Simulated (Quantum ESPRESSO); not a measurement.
# CrO2: valence-band photoemission, part 21 of 22

Aim: the valence spectrum of CrO2 from He I to hard X-rays, and which orbitals make each feature.

Quantum ESPRESSO 7.5; DFT, LDA, plane waves, ultrasoft GBRV pseudopotentials, scalar-relativistic (the session's first sound run).

So far. Step 17 (Another Hubbard U: bands): Of the bands kept, 3 cross the Fermi level on this path, both spins counted. Step 21 (Other settings: self-consistent run: K_POINTS = [8, 8 …): Against step 2 (now LDA ultrasoft GBRV TS, k-mesh 8×8×11 and smearing width 0.14 eV), the free energy moves by -10.4 meV an atom, the absolute moment goes from 4.46 to 4.39 μB and the pressure goes from -12.82 to -12.88 GPa.

### 22. Other settings: levels for the DOS

This step: DFT, LDA, plane waves, ultrasoft GBRV pseudopotentials, scalar-relativistic (Quantum ESPRESSO 7.5).

The levels for the density of states are solved on the fixed potential, without another SCF cycle.

Input file nscf.in:

```
&control
  calculation = 'nscf'
  prefix = 'pes'
  outdir = './tmp'
  pseudo_dir = './pp'
  verbosity = 'high'
/
&system
  ibrav = 0
  nat = 6
  ntyp = 2
  ecutwfc = 40.0
  ecutrho = 200.0
  occupations = 'smearing'
  nbnd = 44
  smearing = 'fd'
  degauss = 0.01029
  nspin = 2
  starting_magnetization(1) = 0.214
/
&electrons
  conv_thr = 3.6e-08
  mixing_beta = 0.3
  electron_maxstep = 120
  diago_full_acc = .true.
/
ATOMIC_SPECIES
Cr 51.9961 cr_lda_v1.5.uspp.F.UPF
O 15.9990 o_lda_v1.2.uspp.F.UPF
CELL_PARAMETERS angstrom
 4.421000000 0.000000000 0.000000000
 0.000000000 4.421000000 0.000000000
 0.000000000 0.000000000 2.917000000
ATOMIC_POSITIONS crystal
Cr 0.500000000 0.500000000 0.500000000
Cr 0.000000000 0.000000000 0.000000000
O 0.801000000 0.199000000 0.500000000
O 0.699000000 0.699000000 0.000000000
O 0.199000000 0.801000000 0.500000000
O 0.301000000 0.301000000 0.000000000
K_POINTS automatic
8 8 12 0 0 0
```

Run with:

```sh
$ OMP_NUM_THREADS=1 mpirun -n 4 pw.x -nk 4 -in nscf.in > nscf.out
```

Log:

```text
[banner, memory and clock lines left out]
Program PWSCF v.7.5 starts

          URL

     Atomic positions and unit cell read from directory:
     ./tmp/pes.save/

     Message from routine setup:
     using ibrav=0 with symmetry is DISCOURAGED, use correct ibrav instead

     G-vector sticks info

     bravais-lattice index     =            0
     lattice parameter (alat)  =       8.3545  a.u.
     unit-cell volume          =     384.7460 (a.u.)^3
     number of atoms/cell      =            6
     number of atomic types    =            2
     number of electrons       =        52.00
     number of Kohn-Sham states=           44
     kinetic-energy cutoff     =      40.0000  Ry
     charge density cutoff     =     200.0000  Ry
     Exchange-correlation= SLA  PZ   NOGX NOGC
                           (   1   1   0   0   0   0   0)

     celldm(1)=   8.354479  celldm(2)=   0.000000  celldm(3)=   0.000000
     celldm(4)=   0.000000  celldm(5)=   0.000000  celldm(6)=   0.000000

     crystal axes: (cart. coord. in units of alat)
               a(1) = (   1.000000   0.000000   0.000000 )
               a(2) = (   0.000000   1.000000   0.000000 )
               a(3) = (   0.000000   0.000000   0.659805 )

     reciprocal axes: (cart. coord. in units 2 pi/alat)
               b(1) = (  1.000000  0.000000  0.000000 )
               b(2) = (  0.000000  1.000000  0.000000 )
               b(3) = (  0.000000  0.000000  1.515598 )

     PseudoPot. # 1 for Cr read from file:
     ./pp/cr_lda_v1.5.uspp.F.UPF
     Pseudo is Ultrasoft + core correction, Zval = 14.0
     Generated by new atomic code, or converted to UPF format
     Using radial grid of  857 points,  6 beta functions with:
                l(1) =   0
                l(2) =   0
                l(3) =   1
                l(4) =   1
                l(5) =   2
                l(6) =   2
     Q(r) pseudized with  8 coefficients,  rinner =    0.950   0.950   0.950
                                                       0.950   0.950

     PseudoPot. # 2 for O  read from file:
     ./pp/o_lda_v1.2.uspp.F.UPF
     Pseudo is Ultrasoft + core correction, Zval =  6.0
     Generated by new atomic code, or converted to UPF format
     Using radial grid of  737 points,  5 beta functions with:
                l(1) =   0
                l(2) =   0
                l(3) =   1
                l(4) =   1
                l(5) =   2
     Q(r) pseudized with  8 coefficients,  rinner =    0.900   0.900   0.900
                                                       0.900   0.900

     atomic species   valence    mass     pseudopotential
     Cr               14.00    51.99610     Cr( 1.00)
     O                 6.00    15.99900     O ( 1.00)

     Starting magnetic structure
     atomic species   magnetization
     Cr              0.214
     O               0.000

     16 Sym. Ops., with inversion, found ( 8 have fractional translation)

                                    s                        frac. trans.

      isym =  1     identity

 cryst.   s( 1) = (     1          0          0      )
                  (     0          1          0      )
                  (     0          0          1      )

 cart.    s( 1) = (  1.0000000  0.0000000  0.0000000 )
                  (  0.0000000  1.0000000  0.0000000 )
                  (  0.0000000  0.0000000  1.0000000 )

      isym =  2     180 deg rotation - cart. axis [0,0,1]

 cryst.   s( 2) = (    -1          0          0      )
                  (     0         -1          0      )
                  (     0          0          1      )

 cart.    s( 2) = ( -1.0000000  0.0000000  0.0000000 )
                  (  0.0000000 -1.0000000  0.0000000 )
                  (  0.0000000  0.0000000  1.0000000 )

      isym =  3     180 deg rotation - cart. axis [0,1,0]

 cryst.   s( 3) = (    -1          0          0      )    f =(  0.5000000 )
                  (     0          1          0      )       (  0.5000000 )
                  (     0          0         -1      )       (  0.5000000 )

 cart.    s( 3) = ( -1.0000000  0.0000000  0.0000000 )    f =(  0.5000000 )
                  (  0.0000000  1.0000000  0.0000000 )       (  0.5000000 )
                  (  0.0000000  0.0000000 -1.0000000 )       (  0.3299027 )

      isym =  4     180 deg rotation - cart. axis [1,0,0]

 cryst.   s( 4) = (     1          0          0      )    f =(  0.5000000 )
                  (     0         -1          0      )       (  0.5000000 )
                  (     0          0         -1      )       (  0.5000000 )

 cart.    s( 4) = (  1.0000000  0.0000000  0.0000000 )    f =(  0.5000000 )
                  (  0.0000000 -1.0000000  0.0000000 )       (  0.5000000 )
                  (  0.0000000  0.0000000 -1.0000000 )       (  0.3299027 )

      isym =  5     180 deg rotation - cart. axis [1,1,0]

 cryst.   s( 5) = (     0          1          0      )
                  (     1          0          0      )
                  (     0          0         -1      )

 cart.    s( 5) = (  0.0000000  1.0000000  0.0000000 )
                  (  1.0000000  0.0000000  0.0000000 )
                  (  0.0000000  0.0000000 -1.0000000 )

      isym =  6     180 deg rotation - cart. axis [1,-1,0]

 cryst.   s( 6) = (     0         -1          0      )
                  (    -1          0          0      )
                  (     0          0         -1      )

 cart.    s( 6) = (  0.0000000 -1.0000000  0.0000000 )
                  ( -1.0000000  0.0000000  0.0000000 )
                  (  0.0000000  0.0000000 -1.0000000 )

      isym =  7      90 deg rotation - cart. axis [0,0,-1]

 cryst.   s( 7) = (     0         -1          0      )    f =(  0.5000000 )
                  (     1          0          0      )       (  0.5000000 )
                  (     0          0          1      )       (  0.5000000 )

 cart.    s( 7) = (  0.0000000  1.0000000  0.0000000 )    f =(  0.5000000 )
                  ( -1.0000000  0.0000000  0.0000000 )       (  0.5000000 )
                  (  0.0000000  0.0000000  1.0000000 )       (  0.3299027 )

      isym =  8      90 deg rotation - cart. axis [0,0,1]

 cryst.   s( 8) = (     0          1          0      )    f =(  0.5000000 )
                  (    -1          0          0      )       (  0.5000000 )
                  (     0          0          1      )       (  0.5000000 )

 cart.    s( 8) = (  0.0000000 -1.0000000  0.0000000 )    f =(  0.5000000 )
                  (  1.0000000  0.0000000  0.0000000 )       (  0.5000000 )
                  (  0.0000000  0.0000000  1.0000000 )       (  0.3299027 )

      isym =  9     inversion

 cryst.   s( 9) = (    -1          0          0      )
[...]
27.5928  29.1009  29.1009  29.1714

     occupation numbers
     1.0000   1.0000   1.0000   1.0000   1.0000   1.0000   1.0000   1.0000
     1.0000   1.0000   1.0000   1.0000   1.0000   1.0000   1.0000   1.0000
     1.0000   1.0000   1.0000   1.0000   1.0000   1.0000   1.0000   1.0000
     0.9999   0.9998   0.9997   0.9997   0.9971   0.0007   0.0003   0.0000
     0.0000   0.0000   0.0000   0.0000   0.0000   0.0000   0.0000   0.0000
     0.0000   0.0000   0.0000   0.0000

          k = 0.0000 0.0000 0.1263 (  1639 PWs)   bands (ev):

   -62.3842 -62.3786 -34.1113 -34.1113 -33.9926 -33.9926 -33.9510 -33.9353
    -9.0977  -7.3320  -6.9244  -6.9244   2.7693   3.4104   3.8725   4.9065
     4.9065   6.5988   6.5988   6.6201   8.1358   8.6427   8.6427   9.2546
     9.3801   9.4463   9.6188   9.8233   9.8233  11.6640  11.6886  13.8646
    13.8646  15.0259  17.9668  21.2482  21.2482  23.9988  24.6614  25.3577
    27.4965  28.7008  28.9283  29.0273

     occupation numbers
     1.0000   1.0000   1.0000   1.0000   1.0000   1.0000   1.0000   1.0000
[...]
0.0000   0.0000   0.0000   0.0000

          k = 0.0000 0.0000 0.2526 (  1643 PWs)   bands (ev):

[...]
27.2688  27.7690  28.2738  28.7767

     occupation numbers
[...]
0.0000   0.0000   0.0000   0.0000

          k = 0.0000 0.0000 0.3789 (  1655 PWs)   bands (ev):

[...]
26.8628  27.0373  27.6161  28.3309

     occupation numbers
[...]
0.0000   0.0000   0.0000   0.0000

          k = 0.0000 0.0000 0.5052 (  1659 PWs)   bands (ev):

[...]
26.3769  26.8485  27.2200  27.7912

     occupation numbers
[...]
0.0000   0.0000   0.0000   0.0000

          k = 0.0000 0.0000 0.6315 (  1639 PWs)   bands (ev):

[...]
26.5367  26.6783  27.3350  27.3350

     occupation numbers
[...]
0.0000   0.0000   0.0000   0.0000

          k = 0.0000 0.0000-0.7578 (  1644 PWs)   bands (ev):

[...]
26.5616  26.5616  27.1455  27.1455

     occupation numbers
[...]
0.0000   0.0000   0.0000   0.0000

          k = 0.0000 0.1250 0.0000 (  1635 PWs)   bands (ev):

[...]
27.5211  28.9949  29.1970  29.3184

     occupation numbers
[...]
0.0000   0.0000   0.0000   0.0000

          k = 0.0000 0.1250 0.1263 (  1643 PWs)   bands (ev):

[...]
occupation numbers
[...]
k = 0.0000 0.1250 0.2526 (  1651 PWs)   bands (ev):

[...]
occupation numbers
[...]
k = 0.0000 0.1250 0.3789 (  1646 PWs)   bands (ev):

[...]
occupation numbers
[...]
k = 0.0000 0.1250 0.5052 (  1652 PWs)   bands (ev):

[...]
occupation numbers
[...]
k = 0.0000 0.1250 0.6315 (  1643 PWs)   bands (ev):

[...]
occupation numbers
[...]
k = 0.0000 0.1250-0.7578 (  1638 PWs)   bands (ev):

[...]
occupation numbers
[...]
k = 0.0000 0.2500 0.0000 (  1637 PWs)   bands (ev):

[...]
occupation numbers
[...]
k = 0.0000 0.2500 0.1263 (  1638 PWs)   bands (ev):

[...]
occupation numbers
[...]
k = 0.0000 0.2500 0.2526 (  1650 PWs)   bands (ev):

[...]
k = 0.0000 0.2500 0.3789 (  1647 PWs)   bands (ev):

[...]
k = 0.0000 0.2500-0.7578 (  1638 PWs)   bands (ev):

[...]
k = 0.0000 0.3750-0.7578 (  1630 PWs)   bands (ev):

[...]
k = 0.0000-0.5000 0.0000 (  1660 PWs)   bands (ev):

[...]
k = 0.0000-0.5000 0.1263 (  1650 PWs)   bands (ev):

[...]
k = 0.0000-0.5000 0.2526 (  1654 PWs)   bands (ev):

[...]
k = 0.0000-0.5000 0.3789 (  1656 PWs)   bands (ev):

[...]
k = 0.0000-0.5000 0.5052 (  1636 PWs)   bands (ev):

[...]
k = 0.0000-0.5000 0.6315 (  1640 PWs)   bands (ev):

[...]
k = 0.0000-0.5000-0.7578 (  1628 PWs)   bands (ev):

[...]
k = 0.1250 0.1250-0.7578 (  1630 PWs)   bands (ev):

[...]
k = 0.1250 0.2500-0.7578 (  1650 PWs)   bands (ev):

[...]
k = 0.1250 0.3750-0.7578 (  1634 PWs)   bands (ev):

[...]
k = 0.1250-0.5000 0.0000 (  1656 PWs)   bands (ev):

[...]
k = 0.1250-0.5000 0.1263 (  1654 PWs)   bands (ev):

[...]
k = 0.1250-0.5000 0.2526 (  1654 PWs)   bands (ev):

[...]
k = 0.1250-0.5000 0.3789 (  1636 PWs)   bands (ev):

[...]
k = 0.1250-0.5000 0.5052 (  1638 PWs)   bands (ev):

[...]
k = 0.1250-0.5000 0.6315 (  1636 PWs)   bands (ev):

[...]
k = 0.1250-0.5000-0.7578 (  1624 PWs)   bands (ev):

[...]
k = 0.2500 0.2500-0.7578 (  1640 PWs)   bands (ev):

[...]
26.2949  26.4054  26.541
[... cut ...]
[...]
k =-0.5000-0.5000 0.5052 (  1632 PWs)   bands (ev):

[...]
k =-0.5000-0.5000 0.6315 (  1624 PWs)   bands (ev):

[...]
k =-0.5000-0.5000-0.7578 (  1632 PWs)   bands (ev):

[...]
------ SPIN DOWN ----------

[...]
k = 0.0000 0.0000-0.7578 (  1644 PWs)   bands (ev):

[...]
k = 0.0000 0.1250 0.3789 (  1646 PWs)   bands (ev):

[...]
occupation numbers
[...]
k = 0.0000 0.1250 0.5052 (  1652 PWs)   bands (ev):

[...]
occupation numbers
[...]
k = 0.0000 0.1250 0.6315 (  1643 PWs)   bands (ev):

[...]
occupation numbers
[...]
k = 0.0000 0.1250-0.7578 (  1638 PWs)   bands (ev):

[...]
occupation numbers
[...]
k = 0.0000 0.2500 0.0000 (  1637 PWs)   bands (ev):

[...]
27.8084  29.2683  29.6569  29.8709

     occupation numbers
[...]
0.0000   0.0000   0.0000   0.0000

          k = 0.0000 0.2500 0.1263 (  1638 PWs)   bands (ev):

[...]
27.7495  28.8315  28.9465  29.8577

     occupation numbers
[...]
0.0000   0.0000   0.0000   0.0000

          k = 0.0000 0.2500 0.2526 (  1650 PWs)   bands (ev):

[...]
27.5934  27.6689  28.3016  29.1311

     occupation numbers
[...]
0.0000   0.0000   0.0000   0.0000

          k = 0.0000 0.2500 0.3789 (  1647 PWs)   bands (ev):

[...]
26.6244  27.4290  27.7506  28.3025

     occupation numbers
[...]
1.0000   1.0000   1.0000   1.0000   1.0000   1.0000   1.0000   1.0000
     1.0000   1.0000   1.0000   1.0000   1.0000   1.0000   1.0000   1.0000
     0.0209   0.0001   0.0000   0.0000   0.0000   0.0000   0.0000   0.0000
     0.0000   0.0000   0.0000   0.0000   0.0000   0.0000   0.0000   0.0000
     0.0000   0.0000   0.0000   0.0000

          k = 0.0000 0.2500 0.5052 (  1653 PWs)   bands (ev):

   -60.1861 -60.1838 -32.1506 -32.1505 -31.8480 -31.8479 -31.8300 -31.8236
    -8.0473  -7.2751  -7.1761  -7.1050   4.3166   4.5298   4.7505   4.8669
     5.4675   5.5565   6.1493   6.8506   6.9691   7.6950   7.8872   8.5418
    11.0826  11.8784  12.0435  12.2584  12.5782  12.7152  13.7890  13.890
```

Elapsed: 39 s, on 4 MPI ranks of Arm Neoverse V1, shared host; 2.6 min of CPU time.

(Part 21 of 22 ends here.)

[Logs are printed without paths, hosts, clocks, repeated set-up lines and the standing remarks that a program may print on its own settings, such as how far it seeks lower states.]

[Hosts, paths, dates, database ids (printed as entryN), source tags and the programs' standing remarks are cut or masked in the printed files.]

[Maps of the electrostatic potential energy from the unnamed code leave out the sawtooth potential of an applied field or a dipole correction, so their vacuum need not be flat; work functions include it.]

[Peak lists hold at most the 14 tallest peaks of each spectrum; further lines can be left out.]
